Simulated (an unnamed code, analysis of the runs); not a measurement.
# Scatterers in a linear Rh chain, part 4 of 5

Wanted: T(E), conductance and thermopower of the chain with each of a few defects.

unnamed code; DFT PBEsol, plane waves, PAW; relaxation of a chain's period (the session's first sound run).

So far, conductance of the junction (G₀): step 5 (transmission between the leads, defect one Rh replaced by Mg) 1.06. Also conductance of the lead as this run defines it (G₀): step 3 (bands of the perfect wire) 4.87.

## Step 7: The open system, defect one atom moved sideways, not relaxed

This step: DFT PBEsol, plane waves, PAW; transmission of a junction in a chain (unnamed code).

System of this step: linear Rh chain, one atom moved sideways, not relaxed. The cell holds 12 atoms: 12 Rh. Cell: a = 7.500 Å, b = 7.500 Å, c = 26.539 Å, α = 90.0°, β = 90.0°, γ = 90.0°. Regions: held atoms, 8 atoms (8 Rh); free atoms, 4 atoms (4 Rh). Vacuum lies along a and b. The structure's axis is c.

The transmission is computed for this geometry in the same way.

The input, input.yaml:

```yaml
crystal:
  lattice:
    - [7.5, 0.0, 0.0]
    - [0.0, 7.5, 0.0]
    - [0.0, 0.0, 26.5386145564]
  atoms:
    - { symbol: Rh, position: [0.5, 0.5, 0.0], spin: 0.34 }
    - { symbol: Rh, position: [0.5, 0.5, 0.083333333], spin: 0.34 }
    - { symbol: Rh, position: [0.5, 0.5, 0.166666667], spin: 0.34 }
    - { symbol: Rh, position: [0.5, 0.5, 0.25], spin: 0.34 }
    - { symbol: Rh, position: [0.5, 0.5, 0.333333333], spin: 0.34 }
    - { symbol: Rh, position: [0.5, 0.5, 0.416666667], spin: 0.34 }
    - { symbol: Rh, position: [0.553333333, 0.5, 0.5], spin: 0.34 }
    - { symbol: Rh, position: [0.5, 0.5, 0.583333333], spin: 0.34 }
    - { symbol: Rh, position: [0.5, 0.5, 0.666666667], spin: 0.34 }
    - { symbol: Rh, position: [0.5, 0.5, 0.75], spin: 0.34 }
    - { symbol: Rh, position: [0.5, 0.5, 0.833333333], spin: 0.34 }
    - { symbol: Rh, position: [0.5, 0.5, 0.916666667], spin: 0.34 }
magnetization:
  spin_polarized: true
kpoints:
  mp_grid: { grid: [1, 1, 5] }
scf:
  occupations: { method: fermi_dirac, width: 0.05 }
hamiltonian:
  xc: pbesol
output:
  transmission:
    e_range: [-2, 2]
    de: 0.035
    kmesh: [1, 1]
    reduced_basis: true
    leads: [[11, 0]]
  dos: { projected: true, e_range: [-4, 3] }
  write_potential: true
  write_density: true
  volumetric_format: npy
```

Command:

```console
dft run input.yaml --threads 4 --pin off --max-ram 8192MiB --backend cpu --events-out ev --progress --plain --runs-dir out
```

Numbers of over 12 decimals in the logs are rounded to 6 here.

Output:

```text
[...]
Crystal: 12 atoms, lattice volume = 1492.797 Å³
Basis set: ecut = 420 eV, 29241 PW (Γ)
Bands: 125, of which v1, the nominal top of the filled ones, is band 102 counted from 1 (101 counted from 0)
Symmetry: 4 space group operations
[...]
k-points: 3 of 5
[...]
Starting moments: Σ|m| = 4.08 μB on 12 of 12 sites
[...]
SCF iter  14: F=-76020.469633 eV  HF=-76020.469633 eV  |F-HF|=1.78e-9  |Δ(HF+E_count)|=   1.98e-9  Δρ=2.42e-7 (↑1.29e-7 ↓2.42e-7)  dr2=2.25e-9  dr2_m=2.37e-10  M=2.124 μB ∫|m|=2.153 μB  ethr=4.88e-12  ⟨swp⟩=2.0  Hψ=1388  notcnv=0
SCF 1 converged in 14 iterations: F = -76020.469633 eV  dr2 = 2.25e-9
[...]
transmission: 66 of 396 steps passed
transmission: 99 of 396 steps passed
[...]
transmission: 396 of 396 steps passed
[...]
SCF converged after 14 iterations
Magnetization: 2.1245 μB (103.0622 up, 100.9378 down)
Absolute magnetization: 2.1297 μB (∫|ρ↑−ρ↓|, with the PAW one-centre terms)
[...]
Per-site moments (μB) at R_I (Å): [(0.161753, 0.912265), (0.178572, 0.912265), (0.193473, 0.912265), (0.167182, 0.912265), (0.109095, 0.912265), (0.063839, 0.912265), (0.042850, 0.927066), (0.063839, 0.912265), (0.109095, 0.912265), (0.167182, 0.912265), (0.193473, 0.912265), (0.178572, 0.912265)]
Free energy (F): -76020.469633 eV
[...]
Internal energy: -76020.191922 eV  (E = F + TS)
E sigma→0 (E₀):  -76020.330777 eV
Entropy (-TS):   -0.277711 eV (-23.143 meV/atom)
Fermi energy:    -2.360517 eV
[...]
--- Band table (eV; the first three rows and the last of 6) ---
  k-point 0 ↑: bands = [... 98 lower, -2.6067, -2.5926, -2.5626, -2.5365, -2.5059, -2.5057, -1.8991, -1.8336, ... 19 higher]
  k-point 1 ↑: bands = [... 98 lower, -2.5653, -2.5595, -2.5562, -2.5121, -2.5075, -2.2894, -2.0954, -1.9697, ... 19 higher]
  k-point 2 ↑: bands = [... 98 lower, -2.5424, -2.5405, -2.5156, -2.4504, -2.3765, -2.3190, -2.2112, -2.1709, ... 19 higher]
  k-point 2 ↓: bands = [... 98 lower, -2.3990, -2.3615, -2.3510, -2.3436, -2.3193, -2.2338, -2.1342, -2.1156, ... 19 higher]
--- Transmission ---
  basis      : 497 plane waves across, 33 finite elements along
  points     : 1, standing for a mesh of 1 x 1
[...]
filled         : 13.4 meV over the level at which it is neutral
    channels       : 4.000000e0 up, 6.000000e0 down
[...]
junction   : crystal 0 to crystal 0, 0.41 to 24.73 Å
    transmission   : 3.785723e0 up, 4.398295e0 down
[...]
conductance    : 5.5232e14 S/m² at 300 K (5.5216e14 on every other energy)
[...]
resistance     : 1.7445e-4 Ω µm² beyond half of each lead's own
```

Elapsed: 1.8 min, on 4 threads of Intel Xeon Platinum 8259CL at 2.50GHz (Skylake/Cascade Lake), shared host; peak memory 3.9 GiB.

Numbers from this step:

* energy at zero smearing: -76020.3308 eV
* total moment: 2.124 μB
* absolute moment: 2.130 μB
* transmission at the energy nearest the Fermi level, spin up: 3.786
* transmission at the energy nearest the Fermi level, spin down: 4.398
* channels at the energy nearest the Fermi level, spin down: 6
* step of the lead's Hamiltonian: 6.8 meV
* conductance of the junction: 4.010 G₀

Transmission against energy, zero at the Fermi level:

```
energy (eV)  spin up  spin down
     -2.000     2.99       2.99
     -1.895     2.99       2.99
     -1.790     2.99       2.99
     -1.685     2.99       2.99
     -1.615     2.99       2.99
     -1.510     3.10       2.99
     -1.405     3.84       2.98
     -1.300     4.64       4.81
     -1.195     4.86       4.80
     -1.090     5.48       4.92
     -0.985     5.84       5.88
     -0.915     5.91       5.93
     -0.845     5.93       5.94
     -0.810     5.93       5.94
     -0.705     5.90       5.91
     -0.600     5.85       5.86
     -0.495     5.73       5.79
     -0.390     5.57       5.68
     -0.285     5.51       5.52
     -0.215     5.70       5.34
     -0.110     3.38       4.83
     -0.005     3.79       4.40
      0.100     3.85       3.82
      0.205     3.87       3.87
      0.310     3.88       3.88
      0.415     3.88       3.88
      0.485     3.87       3.87
      0.590     3.86       3.84
      0.695     3.84       3.79
      0.800     3.81       3.73
      0.905     3.78       3.64
      1.010     3.72       3.53
      1.115     3.53       3.40
      1.185     2.21       3.29
      1.290     2.28       2.68
      1.395     2.05       2.14
      1.500    0.989       1.90
      1.605    0.993      0.990
      1.710    0.994      0.993
      1.815    0.995      0.994
      1.885    0.995      0.995
```

Open channels of the lead against energy, zero at the Fermi level:

| energy (eV) | spin up | spin down |
| --- | --- | --- |
| -2.000 | 3 | 3 |
| -1.895 | 3 | 3 |
| -1.790 | 3 | 3 |
| -1.685 | 3 | 3 |
| -1.615 | 3 | 3 |
| -1.510 | 5 | 3 |
| -1.405 | 5 | 3 |
| -1.300 | 5 | 5 |
| -1.195 | 5 | 5 |
| -1.090 | 6 | 5 |
| -0.985 | 6 | 6 |
| -0.915 | 6 | 6 |
| -0.810 | 6 | 6 |
| -0.705 | 6 | 6 |
| -0.600 | 6 | 6 |
| -0.495 | 6 | 6 |
| -0.390 | 6 | 6 |
| -0.285 | 6 | 6 |
| -0.215 | 6 | 6 |
| -0.110 | 4 | 6 |
| -0.005 | 4 | 6 |
| 0.100 | 4 | 4 |
| 0.205 | 4 | 4 |
| 0.310 | 4 | 4 |
| 0.415 | 4 | 4 |
| 0.485 | 4 | 4 |
| 0.590 | 4 | 4 |
| 0.695 | 4 | 4 |
| 0.800 | 4 | 4 |
| 0.905 | 4 | 4 |
| 1.010 | 4 | 4 |
| 1.115 | 4 | 4 |
| 1.185 | 3 | 4 |
| 1.290 | 3 | 4 |
| 1.395 | 3 | 3 |
| 1.500 | 1 | 3 |
| 1.605 | 1 | 1 |
| 1.710 | 1 | 1 |
| 1.815 | 1 | 1 |
| 1.885 | 1 | 1 |

Projected DOS an atom over height of the atomic layer and energy from the Fermi level. Layers: Rh Rh Rh Rh Rh Rh Rh Rh Rh Rh Rh Rh (hydrogen named only where alone); broadened by a Gaussian of 0.15 eV, since few k-points sample the long cell.

Ten even steps from '0' (0.63 states/eV) to '9' (4.02 states/eV), each cell a mean:
```
222211111222
222332223322
112222122221
111111211111
211112221111
344333333344
788888788888
888788788788
777768886777
888888988888
999899999899
888887678888
333322222333
000000000000
000000000000
000000000000
000000000000
000000100000
000000100000
011001110011
110011111001
210122222101
```
Columns: height of the atomic layer (Å) from 0 to 24.3; rows upwards: energy from the Fermi level (eV) from -3.98 to 1.47.

Site moment by atom:

| atom | site moment (μB) |
| --- | --- |
| Rh1 | 0.162 |
| Rh2 | 0.179 |
| Rh3 | 0.193 |
| Rh4 | 0.167 |
| Rh5 | 0.109 |
| Rh6 | 0.064 |
| Rh7 | 0.043 |
| Rh8 | 0.064 |
| Rh9 | 0.109 |
| Rh10 | 0.167 |
| Rh11 | 0.193 |
| Rh12 | 0.179 |

The conductance is 4.01 G₀, with 4 spin-up and 6 spin-down channels open in the lead. The lead's Hamiltonian steps by 6.8 meV, which the program lets pass, though it counts in the error estimate.

## Step 8: Conductance and thermopower from T(E)

This step: Landauer integrals over the computed T(E), interpolated linearly between its energies (analysis of the runs above).

This step gave:

```
conductance at 300 K, interpolated from T(E) : 3.952 G₀
thermopower at 300 K                         : 5.217 μV/K
Lorenz number over L0                        : 1.005
spin polarisation of the transmission        : -5.913 %
```

T(E) held rigid; rough near sharp steps of T(E). Conductance at 300 K against shift of the leads' level:

shift of the leads' level (eV), conductance at 300 K (G₀) and a bar from the least value:
```
    -1.65       2.99 ############
    -1.55       3.03 ############
    -1.45       3.28 ##############
    -1.40       3.64 ################
    -1.30       4.59 ######################
    -1.20       4.84 #######################
    -1.10       5.18 #########################
    -1.05       5.48 ###########################
    -0.95       5.87 ##############################
    -0.85       5.93 ##############################
    -0.75       5.92 ##############################
    -0.65       5.88 ##############################
    -0.60       5.85 ##############################
    -0.50       5.76 #############################
    -0.40       5.64 ############################
    -0.30       5.53 ############################
    -0.20       5.16 #########################
    -0.15       4.50 #####################
    -0.05       4.08 ###################
     0.05       3.83 #################
     0.15       3.86 #################
     0.20       3.87 #################
     0.30       3.88 ##################
     0.40       3.88 ##################
     0.50       3.86 #################
     0.60       3.84 #################
     0.65       3.83 #################
     0.75       3.79 #################
     0.85       3.74 #################
     0.95       3.67 ################
     1.05       3.56 ################
     1.10       3.43 ###############
     1.20       2.86 ###########
     1.30       2.41 #########
     1.40       1.91 ######
     1.45       1.59 ####
     1.55       1.12 #
     1.65       1.00
```

T(E) held rigid; rough near sharp steps of T(E). Table of thermopower at 300 K by shift of the leads' level:

| shift of the leads' level (eV) | thermopower at 300 K (μV/K) |
| --- | --- |
| -1.6 | -0.805 |
| -1.4 | -18.4 |
| -1.2 | -2.98 |
| -1.0 | -4.86 |
| -0.8 | 0.130 |
| -0.6 | 0.841 |
| -0.4 | 1.61 |
| -0.2 | 13.5 |
| 0.0 | 5.22 |
| 0.2 | -0.397 |
| 0.4 | 0.159 |
| 0.6 | 0.506 |
| 0.8 | 0.964 |
| 1.0 | 2.27 |
| 1.2 | 13.2 |
| 1.4 | 23.2 |
| 1.6 | 8.06 |

The two levels move by half the bias each and T(E) is held rigid. Table of current from the zero-bias T(E) by bias:

```
bias (V)  current from the zero-bias T(E) (μA)
   0.000                                     0
   0.100                                  30.6
   0.200                                  61.4
   0.300                                  92.9
   0.400                                   127
   0.500                                   162
   0.600                                   199
   0.700                                   235
   0.800                                   272
   0.900                                   309
   1.000                                   346
   1.100                                   383
   1.200                                   421
   1.300                                   459
   1.400                                   496
   1.500                                   534
   1.600                                   571
   1.700                                   609
   1.800                                   646
   1.900                                   683
   2.000                                   720
```

The thermopower is 5.22 μV/K. The Lorenz ratio is 1.01, where the Wiedemann-Franz law gives 1. Moving the level by up to 0.1 eV either way gives -0.60 to 6.3 μV/K.

## Step 9: Relaxation of the scattering region, defect one Rh replaced by In

This step: DFT PBEsol, plane waves, PAW; relaxation of a junction in a chain, ends held (unnamed code).

System of this step: linear Rh chain, one Rh replaced by In. The cell holds 12 atoms: 11 Rh and 1 In. Its edges and angles: a = 7.500 Å, b = 7.500 Å, c = 26.539 Å, α = 90.0°, β = 90.0°, γ = 90.0°. Regions: held atoms, 7 atoms (7 Rh); free atoms, 5 atoms (4 Rh and 1 In). Vacuum lies along a and b. The structure's axis is c.

5 atoms at the defect are free to relax, while 7 stay where the perfect chain has them, so that the ends still repeat as a lead.

Changes to input.yaml since step 7:

```diff
@@ -12,3 +12,3 @@
     - { symbol: Rh, position: [0.5, 0.5, 0.416666667], spin: 0.34 }
-    - { symbol: Rh, position: [0.553333333, 0.5, 0.5], spin: 0.34 }
+    - { symbol: In, position: [0.5, 0.5, 0.5] }
     - { symbol: Rh, position: [0.5, 0.5, 0.583333333], spin: 0.34 }
@@ -21,3 +21,3 @@
 kpoints:
-  mp_grid: { grid: [1, 1, 5] }
+  mp_grid: { grid: [1, 1, 3] }
 scf:
@@ -26,12 +26,5 @@
   xc: pbesol
-output:
-  transmission:
-    e_range: [-2, 2]
-    de: 0.035
-    kmesh: [1, 1]
-    reduced_basis: true
-    leads: [[11, 0]]
-  dos: { projected: true, e_range: [-4, 3] }
-  write_potential: true
-  write_density: true
-  volumetric_format: npy
+relax:
+  constraints: [{ sites: [0, 1, 2, 3, 9, 10, 11] }]
+  f_tol: 0.03
+  max_steps: 40
```

Output:

```text
[...]
Crystal: 12 atoms, lattice volume = 1492.797 Å³
Basis set: ecut = 420 eV, 29241 PW (Γ), exchange–correlation on 108×108×360 points (8 copies of the dense FFT grid, shifted against one another)
Bands: 123, of which v1, the nominal top of the filled ones, is band 100 counted from 1 (99 counted from 0)
Symmetry: 16 space group operations
[...]
k-points: 2 of 3
[...]
Starting moments: Σ|m| = 3.74 μB on 11 of 12 sites
[...]
SCF iter  11: F=-75208.028405 eV  HF=-75208.028407 eV  |F-HF|=1.45e-6  |Δ(HF+E_count)|=   4.62e-7  Δρ=6.05e-6 (↑3.16e-6 ↓6.05e-6)  dr2=1.65e-6  dr2_m=1.95e-7  M=3.227 μB ∫|m|=3.287 μB  ethr=1.24e-9  ⟨swp⟩=3.0  Hψ=1105  notcnv=0
SCF 1 converged in 11 iterations: F = -75208.028405 eV  dr2 = 1.65e-6
[...]
relax step   1: F+E_penalty+E_count = -75208.02840508 eV  Δ(F+E_penalty+E_count) = +0.000e0 eV  max|allowed force component| = 5.028e0 eV/Å  Δτ_max = 0.0000 Å  (11 SCF iters, dr2 threshold 2.25e-5 eV, accepted)
[...]
SCF iter   9: F=-75209.069701 eV  HF=-75209.069706 eV  |F-HF|=5.46e-6  |Δ(HF+E_count)|=   5.40e-7  Δρ=1.18e-5 (↑5.66e-6 ↓1.18e-5)  dr2=6.29e-6  dr2_m=7.13e-7  M=3.577 μB ∫|m|=3.611 μB  ethr=6.77e-9  ⟨swp⟩=1.5  Hψ=1229  notcnv=0
SCF 2 converged in 9 iterations: F = -75209.069701 eV  dr2 = 6.29e-6
relax step   2: F+E_penalty+E_count = -75209.06970090 eV  Δ(F+E_penalty+E_count) = -1.041e0 eV  max|allowed force component| = 2.032e-1 eV/Å  Δτ_max = 0.1951 Å  (9 SCF iters, dr2 threshold 1.00e-4 eV, accepted)
SCF iter   1: F=—  HF=-75209.073104 eV  |F-HF|=—  |Δ(HF+E_count)|=         —  Δρ=2.97e-4 (↑2.97e-4 ↓2.90e-4)  dr2=2.63e-3  dr2_m=4.29e-5  M=3.562 μB ∫|m|=3.597 μB  β_m=0.65  ethr=9.34e-6  ⟨swp⟩=2.0  Hψ=894  notcnv=0  defer=22
[...]
SCF iter   7: F=-75209.071077 eV  HF=-75209.071077 eV  |F-HF|=3.57e-7  |Δ(HF+E_count)|=   2.01e-9  Δρ=2.31e-6 (↑1.08e-6 ↓2.31e-6)  dr2=3.94e-7  dr2_m=2.24e-8  M=3.551 μB ∫|m|=3.586 μB  ethr=3.68e-10  ⟨swp⟩=2.0  Hψ=1282  notcnv=0
SCF 3 converged in 7 iterations: F = -75209.071077 eV  dr2 = 3.94e-7
relax step   3: F+E_penalty+E_count = -75209.07107687 eV  Δ(F+E_penalty+E_count) = -1.376e-3 eV  max|allowed force component| = 2.947e-2 eV/Å  Δτ_max = 0.0066 Å  (7 SCF iters, dr2 threshold 2.58e-6 eV, accepted)
[...]
SCF iter   5: F=-75209.071077 eV  HF=-75209.071077 eV  |F-HF|=5.70e-8  |Δ(HF+E_count)|=   1.59e-9  Δρ=6.07e-7 (↑2.36e-7 ↓6.07e-7)  dr2=5.85e-8  dr2_m=8.75e-10  M=3.551 μB ∫|m|=3.585 μB  ethr=8.50e-12  ⟨swp⟩=2.0  Hψ=1120  notcnv=0
SCF 4 converged in 5 iterations: F = -75209.071077 eV  dr2 = 5.85e-8
relax step   4: F+E_penalty+E_count = -75209.07107718 eV  Δ(F+E_penalty+E_count) = -3.104e-7 eV  max|allowed force component| = 2.958e-2 eV/Å  Δτ_max = 0.0000 Å  (5 SCF iters, accepted)
[...]
SCF converged after 5 iterations
Magnetization: 3.5509 μB (101.7755 up, 98.2245 down)
Absolute magnetization: 3.5785 μB (∫|ρ↑−ρ↓|, with the PAW one-centre terms)
[...]
Per-site moments (μB) at R_I (Å): [(0.294193, 0.912265), (0.292719, 0.912265), (0.218615, 0.912265), (0.157882, 0.863612), (0.217607, 0.863612), (0.229039, 0.877742), (0.012495, 0.995440), (0.229039, 0.877742), (0.217607, 0.863612), (0.157882, 0.863612), (0.218615, 0.912265), (0.292719, 0.912265)]
Free energy (F): -75209.071077 eV
[...]
Internal energy: -75208.789761 eV  (E = F + TS)
E sigma→0 (E₀):  -75208.930419 eV
Entropy (-TS):   -0.281316 eV (-23.443 meV/atom)
Fermi energy:    -2.163313 eV
[...]
--- Forces (eV/Å), atoms counted from 1 ---
  atom   1  Rh     0.00000000     0.00000000     0.00000000
  atom   2  Rh     0.00000000     0.00000000    -0.82070621
  atom   3  Rh     0.00000000     0.00000000     0.31202839
  atom   4  Rh     0.00000000     0.00000000    -1.43063520
  atom   5  Rh     0.00000000     0.00000000     0.02958173
  atom   6  Rh     0.00000000     0.00000000    -0.02565426
  atom   7  In     0.00000000     0.00000000     0.00000000
  atom   8  Rh     0.00000000     0.00000000     0.02565426
  atom   9  Rh     0.00000000     0.00000000    -0.02958173
  atom  10  Rh     0.00000000     0.00000000     1.43063520
  atom  11  Rh     0.00000000     0.00000000    -0.31202839
  atom  12  Rh     0.00000000     0.00000000     0.82070621
  max |Σ_I F_I| component: 1.11e-16 eV/Å
--- Relaxed structure (4 steps of the walk, 4 accepted, 0 SCFs on fresh bases) ---
  F+E_penalty+E_count = -75209.07107718 eV   max|allowed force component| = 2.958e-2 eV/Å
  atoms:
    - { symbol: Rh, position: [0.5, 0.5, 0.0] }
    - { symbol: Rh, position: [0.5, 0.5, 0.083333] }
    - { symbol: Rh, position: [0.5, 0.5, 0.166666667] }
    - { symbol: Rh, position: [0.5, 0.5, 0.250000] }
    - { symbol: Rh, position: [0.5, 0.5, 0.328889] }
    - { symbol: Rh, position: [0.5, 0.5, 0.409069] }
    - { symbol: In, position: [0.5, 0.5, 0.500000] }
    - { symbol: Rh, position: [0.5, 0.5, 0.590931] }
    - { symbol: Rh, position: [0.5, 0.5, 0.671111] }
    - { symbol: Rh, position: [0.5, 0.5, 0.750000] }
    - { symbol: Rh, position: [0.5, 0.5, 0.833333333] }
    - { symbol: Rh, position: [0.5, 0.5, 0.916666667] }
```

It took 54 s on 4 threads; peak memory 3.1 GiB.

Step by step:

```
step  energy less that of the first step (eV)  largest force component (eV/Å)
   1                                   0.0000                          5.0280
   2                                  -1.0413                          0.2032
   3                                  -1.0427                          0.0295
   4                                  -1.0427                          0.0296
```

The run keeps the 16 symmetry operations that it works with, so distortions that break them were not tested.

The atoms that moved most (Å):

| atom | dx | dy | dz | length |
| --- | --- | --- | --- | --- |
| Rh6 | 0.000 | 0.000 | -0.202 | 0.202 |
| Rh8 | 0.000 | 0.000 | 0.202 | 0.202 |
| Rh5 | 0.000 | 0.000 | -0.118 | 0.118 |
| Rh9 | 0.000 | 0.000 | 0.118 | 0.118 |

This step gave:

```yaml
energy_at_zero_smearing: -75208.9304 eV
total_moment: 3.551 μB
absolute_moment: 3.578 μB
```

Site moment by atom:

```csv
atom,site moment (μB)
Rh1,0.294
Rh2,0.293
Rh3,0.219
Rh4,0.158
Rh5,0.218
Rh6,0.229
In7,0.012
Rh8,0.229
Rh9,0.218
Rh10,0.158
Rh11,0.219
Rh12,0.293
```

The largest force component on a free atom ends at 0.030 eV/Å, under the limit of 0.03. In ends nearest to Rh at 2.41 Å and Rh at 2.41 Å.

(Part 4 of 5 ends here.)

[Logs are printed without paths, hosts, clocks, repeated set-up lines and the standing remarks that a program may print on its own settings, such as how far it seeks lower states.]

[Hosts, paths, dates, database ids (printed as entryN), source tags and the programs' standing remarks are cut or masked in the printed files.]
